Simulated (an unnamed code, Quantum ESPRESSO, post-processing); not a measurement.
Records of electronic-structure calculations.

```json
{"subject": "Ballistic transmission: CO in line between two Sb chains", "lattice_ang": [[7.5, 0.0, 0.0], [0.0, 7.5, 0.0], [0.0, 0.0, 24.2399]], "atoms": [["Sb", 0.5, 0.5, 0.0], ["Sb", 0.5, 0.5, 0.1134], ["Sb", 0.5, 0.5, 0.2269], ["Sb", 0.5, 0.5, 0.3403], ["C", 0.5, 0.5, 0.4216], ["O", 0.5, 0.5, 0.4695], ["Sb", 0.5, 0.5, 0.5462], ["Sb", 0.5, 0.5, 0.6597], ["Sb", 0.5, 0.5, 0.7731], ["Sb", 0.5, 0.5, 0.8866]], "method": "plane-wave DFT, LDA, GBRV ultrasoft pseudopotentials (and 3 further levels or steps)", "program": "Quantum ESPRESSO 7.5, the unnamed code and post-processing", "settings_of_one_run": "cutoff 34 Ry, smearing, Marzari-Vanderbilt smearing, smearing width 0.01 Ry, SCF threshold 1.00e-7 Ry, gbrv-lda-1.5 potentials, 1×1×3 k-mesh, mpi ranks 2, pools 1, omp threads 1", "notes": "unnamed code finds a step of 157 meV across the lead’s period inside the junction cell: the lead is too short to be bulk-like, which bears on both codes. pwcond’s lead, cut out of the junction cell, has fewer channels than the unnamed code’s near 1.9 eV, so its T is in doubt there. The geometry is as built, not relaxed, and the leads are short.", "results": {"conductance_from_t_at_the_fermi_level_a_cell": "1.76 G₀", "lead_channels_per_spin": "3.00", "the_same_conductance_by_dft": "1.68 G₀"}}
```

Measured cost of this study's runs, whether or not they are used above (LDA, Sb8CO, 10 atoms), on shared hosts:

| program | run | k-mesh | cutoff | hardware | wall time |
| --- | --- | --- | --- | --- | --- |
| unnamed code | SCF and transmission | 1×1×4 | 420 eV | 2 threads of Arm Neoverse V2 | 86 s |

Each time is that of one step. Some steps read the files of earlier runs, which need not all be listed here.

[Logs are printed without paths, hosts, clocks, repeated set-up lines and the standing remarks that a program may print on its own settings, such as how far it seeks lower states.]

[Hosts, paths, dates, database ids (printed as entryN), source tags and the programs' standing remarks are cut or masked in the printed files.]

[Maps of the electrostatic potential energy from the unnamed code leave out the sawtooth potential of an applied field or a dipole correction, so their vacuum need not be flat; planar profiles and work functions include it.]
